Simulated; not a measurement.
# Converging the k-mesh for twisted fluorographene monolayer on bilayer, 38.21 deg in a Python loop

Aim: find how far the k-mesh can be loosened while the forces stay near those of the strictest setting.

Calculated with an electronic-structure code; Kohn-Sham DFT, PBE+D4, PAW set soft_1, plane waves.

## Step 1: The structure

The cell holds 84 atoms: 42 C and 42 F. Its edges and angles: a = 6.879 Å, b = 6.879 Å, c = 31.440 Å, α = 90.0°, β = 90.0°, γ = 120.0°. Fluorographene (a = 2.6 A) under fluorographene (a = 2.6 A), monolayer on bilayer, commensurate cell of 7 unit cells a layer, twist 38.21 deg; facing planes 2.85, 2.87 A apart; 16 A of vacuum; layers not relaxed, displaced by a Gaussian of 0.01 A. Regions: layer 1, 28 atoms (14 C and 14 F); layer 2, 28 atoms (14 C and 14 F); layer 3, 28 atoms (14 C and 14 F). Vacuum lies along c.

## Step 2: Running it

The script builds the cell with ASE, from fixed seeds where it draws at random, so the run can be repeated from this text alone. Occupations are fixed because a gap is expected. A dispersion term (D4) is added because semilocal functionals miss the attraction between layers or molecules. The PAW files are read from a folder beside the script (unnamed code's set soft_1), and the density starts from superposed atoms. No cutoff is typed, so the potentials' recommended one is used (420 eV). The densest mesh is the reference.

scan.py reads:

```python
import time
import warnings
import numpy as np
from ase import Atoms
from ase.build import make_supercell
import dft as az

warnings.simplefilter("ignore", az.DeckWarning)
u1 = Atoms(['C', 'C', 'F', 'F'], cell=[2.6, 2.6, 1, 90, 90, 120], pbc=True,
          scaled_positions=[[1/3, 2/3, 0.245], [2/3, 1/3, -0.245], [1/3, 2/3, 1.62], [2/3, 1/3, -1.62]])  # z in A
cell = [6.879, 6.879, 120]  # common in-plane cell: a, b, gamma
layers = [(u1, [[3, 1], [-1, 2]], [0, 0], 1),
          (u1, [[3, 1], [-1, 2]], [0.19048, 0.2381], 1),
          (u1, [[-3, -2], [2, -1]], [0, 0], 1)]
gaps = [2.85, 2.87, 16]
atoms, top = Atoms(), 0.0
for k, (u, M, shift, flip) in enumerate(layers):
    s = make_supercell(u, [M[0] + [0], M[1] + [0], [0, 0, 1]], wrap=False)
    z = flip * s.positions[:, 2]; f = s.get_scaled_positions(wrap=False)
    s.set_cell([cell[0], cell[1], 1, 90, 90, cell[2]]); s.set_scaled_positions(np.c_[f[:, :2] + shift, z - z.min() + top]); s.set_tags(k)
    top = s.positions[:, 2].max() + gaps[k]; atoms += s
atoms.set_cell([cell[0], cell[1], top, 90, 90, cell[2]]); atoms.pbc = True
atoms.center(axis=2)
atoms.rattle(0.01, seed=70224)
atoms.wrap()
print(f"{len(atoms)} atoms ({atoms.get_chemical_formula()}), volume {atoms.get_volume():.1f} A^3")

base = (
    az.Crystal.from_ase(atoms)
    .calculation()
    .functional("pbe", dispersion="d4")
    .pseudopotentials("paw", paw={"folder": "./paw"}, xc_functional="pbe")
    .occupations("fixed")
    .forces()
    .band_table()
)

def gap_of(report):
    e = np.concatenate(report["eigenvalues_ev"]); f = np.concatenate(report["occupations"])
    f = f / f.max()  # a half-filled level counts on both sides, so the gap is then zero
    return e[f > 0.3].max(), e[f < 0.7].min()

rows = []
for mesh in [[1, 1, 1], [2, 2, 1], [3, 3, 1], [4, 4, 1]]:
    start = time.time()
    try:
        r = base.kpoints(*mesh).run(threads=4).report
    except az.DftError as error:
        print(mesh, 'failed:', str(error)[:110])
        continue
    homo, lumo = gap_of(r)
    rows.append((mesh, r['free_energy_ev'] / len(atoms), np.array(r['forces_ev_ang']), max(lumo - homo, 0), np.nan, r['n_iterations'], time.time() - start))
    print(mesh, f"F = {r['free_energy_ev']:.4f} eV, {r['n_iterations']} iterations, {time.time() - start:.0f} s", flush=True)

ref = rows[-1]
scale = np.sqrt(np.mean(ref[2] ** 2))
print(f"r.m.s. force of the reference: {scale:.3f} eV/A")
print("      k-mesh  dE (meV/atom)  dF rms (meV/A)  dF (%)  gap (eV)  iter  time (s)")
for name, e, f, gap, p, n, t in rows:
    df = np.sqrt(np.mean((f - ref[2]) ** 2))
    print(f"{str(name):>12s} {1000 * (e - ref[1]):14.2f} {1000 * df:15.2f} {100 * df / scale:7.2f} {gap:9.3f} {n:5d} {t:9.1f}")
```

Command:

```sh
$ python scan.py
```

Log:

```text
84 atoms (C42F42), volume 1288.4 A^3
[1, 1, 1] F = -44450.2341 eV, 11 iterations, 10 s
RunWarning: concurrent solve slots capped 4 → 3: at 4 slots the entry's largest phase would hold 7.48 GiB against the 7.20 GiB of host memory that it is priced against; at 3 slots it would hold 6.03 GiB (results are unchanged, but for whatever memory decides [...]
[2, 2, 1] F = -44450.3490 eV, 11 iterations, 30 s
RunWarning: concurrent solve slots capped 4 → 2: at 4 slots the entry's largest phase would hold 8.13 GiB against the 7.20 GiB of host memory that it is priced against; at 2 slots it would hold 5.06 GiB; 3 slots would fit too [...]
[3, 3, 1] F = -44450.3765 eV, 11 iterations, 63 s
RunWarning: concurrent solve slots capped 4 → 2: at 4 slots the entry's largest phase would hold 8.57 GiB against the 7.20 GiB of host memory that it is priced against; at 2 slots it would hold 6.09 GiB (results are unchanged, but for whatever memory decides [...]
[4, 4, 1] F = -44450.3739 eV, 11 iterations, 106 s
r.m.s. force of the reference: 0.413 eV/A
      k-mesh  dE (meV/atom)  dF rms (meV/A)  dF (%)  gap (eV)  iter  time (s)
   [1, 1, 1]           1.66           33.20    8.04     2.882    11      10.0
   [2, 2, 1]           0.30            0.90    0.22     2.883    11      29.6
   [3, 3, 1]          -0.03            0.09    0.02     2.884    11      63.0
   [4, 4, 1]           0.00            0.00    0.00     2.884    11     105.9
```

The job ended after 3.5 min (4 threads of Intel Xeon Platinum 8488C (Sapphire Rapids), shared host; peak memory 6 GiB).

## Step 3: Results

| Item | Value |
| --- | --- |
| reference run | 4×4×1, 1.8 min |
| r.m.s. force component of the reference | 0.413 eV/Å |
| largest r.m.s. force difference | 33.2 meV/Å (1×1×1) |
| smallest r.m.s. force difference | 0.0888 meV/Å (3×3×1) |
| energy differences | -0.0310 to 1.66 meV/atom |

**Reading.** The cheapest setting whose forces lie within 1 % of the reference is 2×2×1, at 0.28 times the reference's time.

[Logs are printed without paths, hosts, clocks, repeated set-up lines and the standing remarks that a program may print on its own settings, such as how far it seeks lower states.]

[Hosts, paths, dates, database ids (printed as entryN), source tags and the programs' standing remarks are cut or masked in the printed files.]

[Scripts of this kind were picked in part by their result: those with far moves, changed bonds, near-zero gaps or large misses at database cells are mostly left out.]
